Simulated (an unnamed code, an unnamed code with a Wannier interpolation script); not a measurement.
## La2O3 (P-3m1): quasiparticle bands by Wannier interpolation

Aim: the G0W0 bands of La2O3 (P-3m1) along the symmetry lines, with the gap off the mesh.

Method: LDA, Wannier functions and G0W0, plane waves, PAW, in the unnamed code.

This is a report of a sequence of runs, with most program output left out.

## 1. The structure

The structure is trigonal, space group P-3m1 (No. 164). The conventional cell has a = 3.931 Å, b = 3.931 Å, c = 6.112 Å, α = 90.00°, β = 90.00°, γ = 120.00°. Nearest to La lie 7 O at 2.36 to 2.72 Å. Nearest to O lie 4 La at 2.36 to 2.44 Å. Nearest to O lie 6 La at 2.72 Å. Farther neighbours and most contacts between anions are not listed.

The cell and positions are those that the Materials Project relaxed with its own functionals (PBE, PBE+U or r2SCAN), kept fixed. At the settings of the band run the largest force is still 0.17 eV/Å. Spin-orbit coupling is left out unless a step names it. The default PAW set here is soft_2. Its files were made with PBE.

## 2. LDA bands

The cheap functional maps the bands first; the places of the edges decide which points the dearer methods must see.

This step: DFT, LDA, plane waves, PAW.

Contents of input.yaml:

```yaml
crystal:
  lattice:
    - [3.930777878, 0.0, 0.0]
    - [-1.965388939, 3.404153499, 0.0]
    - [0.0, 0.0, 6.11195352]
  atoms:
    - { symbol: La, position: [0.66666667, 0.33333333, 0.75376432] }
    - { symbol: La, position: [0.33333333, 0.66666667, 0.24623568] }
    - { symbol: O, position: [0.66666667, 0.33333333, 0.35410935] }
    - { symbol: O, position: [0.33333333, 0.66666667, 0.64589065] }
    - { symbol: O, position: [0.0, 0.0, 0.0] }
kpoints:
  mp_grid: { grid: [6, 6, 4] }
  band_path:
    path:
      - [[0.0, 0.0, 0.0], [0.5, 0.0, 0.0], [0.33333333, 0.33333333, 0.0], [0.0, 0.0, 0.0], [0.0, 0.0, 0.5], [0.5, 0.0, 0.5], [0.33333333, 0.33333333, 0.5], [0.0, 0.0, 0.5]]
      - [[0.5, 0.0, 0.5], [0.5, 0.0, 0.0]]
      - [[0.33333333, 0.33333333, 0.5], [0.33333333, 0.33333333, 0.0]]
    npoints: 10
hamiltonian:
  xc: lda
scf:
  occupations: { method: fermi_dirac, width: 0.02 }
  n_extra_bands: 43
output:
  eigenvalues: true
  forces: true
  stress: true
  fatbands: true
  write_density: true
  write_potential: true
  elf: true
  volumetric_format: npy
```

Command:

```console
dft run input.yaml --threads 3 --pin off --max-ram 55296MiB --backend cuda --events-out ev --progress --plain --runs-dir out --devices 1 --max-vram 18GiB  # rebuilt from the run's record
```

Run time: 11 s. Hardware: 1 × NVIDIA H100 80GB HBM3 (shared by 4 runs) with 3 threads of AMD EPYC 7R13 (Zen 3), shared host; peak memory 1 GiB; 8.3 s of CPU time.

Numbers from this step:

| Property | Result |
| --- | --- |
| pressure | -6.330 GPa |
| filled bands | 20 |
| gap | 3.733 eV |
| valence top at | L |
| conduction bottom at | K |
| least direct gap | 3.824 eV |

The gap is indirect, with the least direct gap 0.09 eV higher. The pressure of -6 GPa says that this functional would shrink the cell; it is kept.

Valence density in the ac plane at fractional y = 0.333, with atoms of La and O within 0.2 Å of it. It is the smooth field of the valence electrons, not physical close to the nuclei.

Values in e/Å³, 21 rows by 14 columns, each cell a mean:
```
0.1 0.2 0.2 0.2 0.1 0.1 0.1 0.2 0.3 0.3 0.3 0.2 0.1 0.1
0.1 0.1 0.1 0.1 0.1 0.1 0.2 0.5 0.7 0.8 0.8 0.5 0.3 0.2
0.1 0.1 0.1 0.1 0.1 0.2 0.5 1.1 1.4 1.6 1.5 1.2 0.7 0.3
0.2 0.1 0.1 0.1 0.1 0.3 0.8 1.5 1.7 1.6 1.6 1.6 1.1 0.5
0.2 0.1 0.1 0.1 0.2 0.4 1.0 1.6 1.6 1.4 1.5 1.6 1.3 0.6
0.2 0.2 0.2 0.2 0.2 0.4 1.0 1.6 1.6 1.5 1.5 1.7 1.2 0.6
0.2 0.2 0.2 0.2 0.2 0.3 0.7 1.4 1.6 1.7 1.7 1.5 0.9 0.4
0.2 0.2 0.2 0.2 0.2 0.2 0.4 0.8 1.2 1.4 1.3 1.0 0.5 0.3
0.1 0.1 0.1 0.1 0.1 0.1 0.2 0.4 0.5 0.7 0.6 0.4 0.2 0.1
0.1 0.1 0.1 0.1 0.1 0.1 0.1 0.2 0.3 0.4 0.4 0.3 0.2 0.1
0.1 0.1 0.1 0.1 0.1 0.1 0.2 0.4 0.7 0.9 0.8 0.5 0.2 0.1
0.1 0.1 0.1 0.1 0.1 0.1 0.3 0.9 1.9 2.9 2.4 1.2 0.4 0.2
0.1 0.1 0.1 0.1 0.1 0.2 0.5 1.7 4.1 6.0 5.1 2.5 0.7 0.3
0.2 0.2 0.3 0.2 0.2 0.3 0.5 2.0 4.8 6.9 5.9 2.9 0.8 0.3
0.3 0.3 0.4 0.4 0.3 0.3 0.4 1.3 3.0 4.4 3.7 1.8 0.6 0.3
0.3 0.4 0.5 0.4 0.3 0.2 0.3 0.5 1.0 1.4 1.2 0.7 0.3 0.2
0.2 0.3 0.4 0.4 0.3 0.2 0.2 0.2 0.3 0.4 0.4 0.3 0.2 0.2
0.2 0.2 0.3 0.3 0.2 0.1 0.1 0.1 0.1 0.1 0.1 0.1 0.1 0.1
0.1 0.2 0.2 0.2 0.2 0.1 0.1 0.1 0.1 0.1 0.1 0.1 0.1 0.1
0.1 0.2 0.2 0.2 0.2 0.1 0.1 0.1 0.0 0.0 0.0 0.1 0.1 0.1
0.1 0.2 0.2 0.2 0.2 0.1 0.1 0.1 0.1 0.1 0.1 0.1 0.1 0.1
```
Columns run along a (3.9 Å), rows up along c (6.1 Å). Atoms in or near the plane, at fractional coordinates: La at (0.67, 0.75), O at (0.67, 0.35).

Electrostatic potential energy in the ac plane at fractional y = 0.333, with atoms of La and O within 0.2 Å of it. With pseudopotentials it is smooth inside the atoms' cores, unlike the true potential.

Ten even steps from '_' (-35 eV) to '@' (14 eV), each cell a mean:
```
@@@@@@@@@@@@@@%%%%####%%%%@@
@@@@@@@@@@@@%%##++++++**%%%%
@@@@@@@@@@%%**--..____::++##
%%@@@@@@@@##++____..____--**
%%@@@@@@@@##--__::**==__::**
%%@@@@@@@@##==__..++--__::**
@@@@@@@@@@%%++..________==##
@@@@@@@@@@%%##==::..::==**%%
@@@@@@@@@@@@%%##******##%%@@
@@@@@@@@@@@@@@@@%%%%%%@@@@@@
@@@@@@@@@@@@@@@@@@%%%%@@@@@@
@@@@@@@@@@@@@@%%++--==##@@@@
@@@@%%%%@@@@@@**..____==@@@@
%%%%%%%%%%@@@@++..____--%%@@
%%######%%%%@@##--..::++@@@@
%%########%%@@@@%%**##@@@@@@
%%######%%%%@@@@@@@@@@@@@@@@
%%%%%%%%%%@@@@@@@@@@@@@@@@@@
@@@@@@@@@@@@@@@@@@@@@@@@@@@@
@@@@@@@@@@@@@@@@@@@@@@@@@@@@
@@@@@@@@@@@@@@@@@@@@@@@@@@@@
```
Columns run along a (3.9 Å; values clipped at the 3rd and 97th percentile), rows up along c (6.1 Å). Atoms in or near the plane, at fractional coordinates: La at (0.67, 0.75), O at (0.67, 0.35).

## 3. Wannier functions (La:4f O:2p) on 12×12×8

Localised functions give a small Hamiltonian that interpolates between mesh points at no cost.

This step: maximally localised Wannier functions, LDA, plane waves, PAW.

input.yaml, the sections that differ from step 2:

```yaml
kpoints:
  mp_grid: { grid: [6, 6, 4] }
scf:
  occupations: { method: fixed }
  n_extra_bands: 43
output:
  wannier:
    kmesh: [12, 12, 8]
    projections: [{ species: La, l: f, shell: 4 }, { species: O, l: p, shell: 2 }]
    minimise: true
    write_hr: true
    seedname: w
    conv_tol: 1.0e-07
    max_iter: 4000
    disentanglement:
      window: [6.12, 17.75]
      frozen_window: [6.12, 14.75]
      conv_tol: 1.0e-08
# crystal, hamiltonian: as in step 2
```

It took 38 s on 1 × NVIDIA H100 80GB HBM3 (shared by 4 runs) with 3 threads; peak memory 1.8 GiB.

This step gave:

| Property | Result |
| --- | --- |
| gauge-invariant spread | 42.00 Å² |
| diagonal spread | 0.4523 Å² |
| off-diagonal spread | 7.509 Å² |
| total spread | 49.96 Å² |
| least projectability | 0.07447 |
| localisation steps | 52 |
| disentanglement steps | 314 |
| r.m.s. interpolation error | 7.50e-4 eV |
| r.m.s. error near the gap | 8.19e-4 eV |

Near the gap the model misses directly solved bands by 0.8 meV r.m.s. and by 10 meV at most in the window tested. This tests the starting bands, not the corrections carried with them.

Wannier functions, by row:

```
function   x (Å)  y (Å)  z (Å)  spread (Å²)  nearest atom  distance (Å)
       1   1.755  1.256  4.931        2.943           La1         0.405
       2   2.176  1.256  4.931        2.943           La1         0.405
       3   1.965  0.892  4.931        2.943           La1         0.405
       4   1.758  1.015  4.492        2.675           La1         0.265
       5   2.173  1.015  4.493        2.676           La1         0.265
       6   1.966  1.135  4.608        1.115           La1         0.002
       7   1.965  1.374  4.493        2.676           La1         0.265
       8   -0.21  2.148  1.181        2.943           La2         0.405
       9    0.21  2.148  1.181        2.943           La2         0.405
      10       0  2.512  1.181        2.943           La2         0.405
      11   0.207  2.389   1.62        2.675           La2         0.265
      12  -0.207  2.389  1.619        2.676           La2         0.265
      13       0  2.269  1.503        1.115           La2         0.002
      14       0   2.03  1.619        2.676           La2         0.265
      15   1.983  1.145  2.276        1.574            O3         0.114
      16    1.91  1.209  2.113        1.627            O3         0.106
      17   2.002  1.049  2.113        1.627            O3         0.106
      18  -0.018  2.259  3.835        1.574            O4         0.114
      19   0.056  2.195  3.999        1.627            O4         0.106
      20  -0.037  2.355  3.999        1.627            O4         0.106
      21       0      0      0        1.454            O5             0
      22       0      0      0        1.454            O5             0
      23       0      0      0        1.454            O5             0
```

Frozen up to 5.43 eV; above it the model need not follow the bands. Electronic bands along the path, in eV, zero at the valence-band top:

```
    point  band 17  band 18  band 19  band 20  band 21  band 22  band 23  band 24
        Γ    -1.70    -0.39    -0.39    -0.12     4.13     4.51     4.51     5.03
  halfway    -1.01    -0.90    -0.38    -0.24     4.09     4.57     4.85     5.15
        M    -0.73    -0.64    -0.42    -0.30     3.75     4.59     5.06     5.10
  halfway    -0.82    -0.67    -0.48    -0.32     3.80     4.52     4.90     4.98
        K    -0.84    -0.84    -0.81    -0.09     3.73     4.64     4.64     4.89
  halfway    -0.93    -0.81    -0.57    -0.18     4.08     4.49     4.90     5.08
        Γ    -1.70    -0.39    -0.39    -0.12     4.13     4.51     4.51     5.03
  halfway    -1.32    -0.43    -0.35    -0.35     4.30     4.57     4.57     5.07
        A    -1.03    -0.83    -0.29    -0.29     4.56     4.63     4.63     4.85
  halfway    -1.28    -0.55    -0.32    -0.11     4.33     4.73     4.80     4.95
        L    -0.96    -0.73    -0.36     0.00     4.30     4.49     4.94     5.09
  halfway    -0.85    -0.61    -0.17    -0.07     4.31     4.45     4.92     5.01
        H    -0.59    -0.28    -0.28    -0.21     4.12     4.75     4.82     4.82
  halfway    -1.07    -0.59    -0.27    -0.10     4.41     4.61     4.80     5.01
        A    -1.03    -0.83    -0.29    -0.29     4.56     4.63     4.63     4.85
jump to L    -0.96    -0.73    -0.36     0.00     4.30     4.49     4.94     5.09
  halfway    -0.85    -0.56    -0.38    -0.20     3.98     4.59     4.99     5.11
        M    -0.73    -0.64    -0.42    -0.30     3.75     4.59     5.06     5.10
jump to H    -0.59    -0.28    -0.28    -0.21     4.12     4.75     4.82     4.82
  halfway    -0.71    -0.49    -0.49    -0.14     3.90     4.75     4.75     4.85
        K    -0.84    -0.84    -0.81    -0.09     3.73     4.64     4.64     4.89
```

The same for Kohn-Sham, solved directly:

```
point  band 17  band 18  band 19  band 20  band 21  band 22  band 23  band 24
    Γ    -1.70    -0.39    -0.39    -0.12     4.13     4.51     4.51     5.03
    M    -0.73    -0.64    -0.42    -0.30     3.75     4.59     5.06     5.10
    K    -0.84    -0.84    -0.81    -0.09     3.73     4.64     4.64     4.89
    Γ    -1.70    -0.39    -0.39    -0.12     4.13     4.51     4.51     5.03
    A    -1.03    -0.83    -0.29    -0.29     4.56     4.63     4.63     4.85
    L    -0.96    -0.73    -0.36     0.00     4.30     4.49     4.94     5.09
    H    -0.59    -0.28    -0.28    -0.21     4.12     4.75     4.82     4.82
    A    -1.03    -0.83    -0.29    -0.29     4.56     4.63     4.63     4.85
    L    -0.96    -0.73    -0.36     0.00     4.30     4.49     4.94     5.09
    M    -0.73    -0.64    -0.42    -0.30     3.75     4.59     5.06     5.10
    H    -0.59    -0.28    -0.28    -0.21     4.12     4.75     4.82     4.82
    K    -0.84    -0.84    -0.81    -0.09     3.73     4.64     4.64     4.89
```

## 4. G0W0 at every point of the mesh: 6×6×4 mesh, 341 empty bands, screening to 150 eV

G0W0 replaces the xc potential by the self-energy, built once from these orbitals. Only a window of levels is corrected, while the sums run over the empty bands that the input names.

This step: G0W0 on LDA, plane waves, PAW.

input.yaml, the sections that differ from step 3:

```yaml
scf:
  occupations: { method: fixed }
gw:
  n_empty_bands: 341
  ecut_chi: 150.0
  qp_bands: [v9, c11]
  screening: { model: contour_deformation }
# crystal, kpoints, hamiltonian: as in step 3
# output: removed
```

The job ended after 97 s (1 × NVIDIA H100 80GB HBM3 (shared by 4 runs) with 3 threads; peak memory 1.7 GiB).

Numbers from this step:

```
bands summed                                 : 361
RPA ε∞ on this mesh (eigenvalues)            : 4.628, 4.716, 4.716
plane waves in the screening matrix          : 313
q-points in the mesh                         : 144
G0W0 gap on the mesh                         : 5.464 eV
k of the valence top                         : 0, -0.5, -0.5
k of the conduction bottom                   : 0.3333, 0.3333, 0
starting gap on the mesh                     : 3.733 eV
Z at the valence top                         : 0.7399
Z at the conduction bottom                   : 0.8059
least direct G0W0 gap on the computed points : 5.558 eV
```

The gap on the mesh goes from 3.73 eV to 5.46 eV, a correction of +1.73 eV. Between the two edge states, bare exchange in place of the xc potential would open the gap by 10.55 eV, and correlation takes back 8.82 eV.

## 5. Interpolating the corrections

A script adds the corrections, carried to the Wannier functions and back, to the LDA levels, along the path and on a 26×26×9 mesh.

```
G0W0 gap over the zone     : 5.452 eV
conduction bottom at       : K
starting gap over the zone : 3.731 eV
least direct G0W0 gap      : 5.558 eV
G0W0 gap on the mesh       : 5.464 eV
valence width, start       : 3.055 eV
valence width, G0W0        : 3.261 eV
gap by a rigid shift       : 5.461 eV
```

Levels solved directly plus the interpolated quasiparticle correction. Limits: finite bands, cutoff and mesh; f levels unsure; no spin-orbit coupling. The quasiparticle bands at the labelled points (eV, zero at the valence-band top of each set):

```
    point  band 17  band 18  band 19  band 20  band 21  band 22  band 23  band 24
        Γ    -1.82    -0.39    -0.39    -0.08     6.81     7.18     7.18     7.32
  halfway    -1.10    -0.95    -0.40    -0.24     6.55     7.83     8.46     8.51
        M    -0.74    -0.66    -0.45    -0.28     5.85     8.21     8.64     8.68
  halfway    -0.91    -0.75    -0.53    -0.33     5.82     7.71     8.56     8.60
        K    -0.94    -0.92    -0.92    -0.10     5.46     7.92     7.92     8.56
  halfway    -0.98    -0.90    -0.61    -0.18     6.35     7.54     8.50     8.57
        Γ    -1.82    -0.39    -0.39    -0.08     6.81     7.18     7.18     7.32
  halfway    -1.40    -0.43    -0.33    -0.33     7.36     7.58     7.58     8.37
        A    -1.06    -0.88    -0.27    -0.27     7.95     7.95     8.23     8.34
  halfway    -1.38    -0.60    -0.30    -0.12     7.38     7.91     8.53     8.64
        L    -1.00    -0.83    -0.37    -0.01     7.32     7.52     8.61     8.66
  halfway    -0.94    -0.69    -0.16    -0.06     6.99     7.45     8.49     8.76
        H    -0.73    -0.30    -0.30    -0.21     6.53     7.78     8.53     8.53
  halfway    -1.15    -0.65    -0.25    -0.11     7.56     7.67     8.46     8.55
        A    -1.06    -0.88    -0.27    -0.27     7.95     7.95     8.23     8.34
jump to L    -1.00    -0.83    -0.37    -0.01     7.32     7.52     8.61     8.66
  halfway    -0.92    -0.62    -0.40    -0.20     6.39     8.07     8.61     8.67
        M    -0.74    -0.66    -0.45    -0.28     5.85     8.21     8.64     8.68
jump to H    -0.73    -0.30    -0.30    -0.21     6.53     7.78     8.53     8.53
  halfway    -0.84    -0.54    -0.54    -0.15     5.83     8.37     8.37     8.53
        K    -0.94    -0.92    -0.92    -0.10     5.46     7.92     7.92     8.56
```

The same for LDA:

(Unchanged from step 3.)

[end of part 1 of 2]

[Paths, hosts, dates, memory and timing lines, banners, echoed tables and standing remarks are left out of the program output.]

[Logs are printed without paths, hosts, clocks, repeated set-up lines and the standing remarks that a program may print on its own settings, such as how far it seeks lower states.]

[Runs of the session that timed out or met a known fault of the program may be left out.]

[Hosts, paths, dates, database ids (printed as entryN), source tags and the programs' standing remarks are cut or masked in the printed files.]
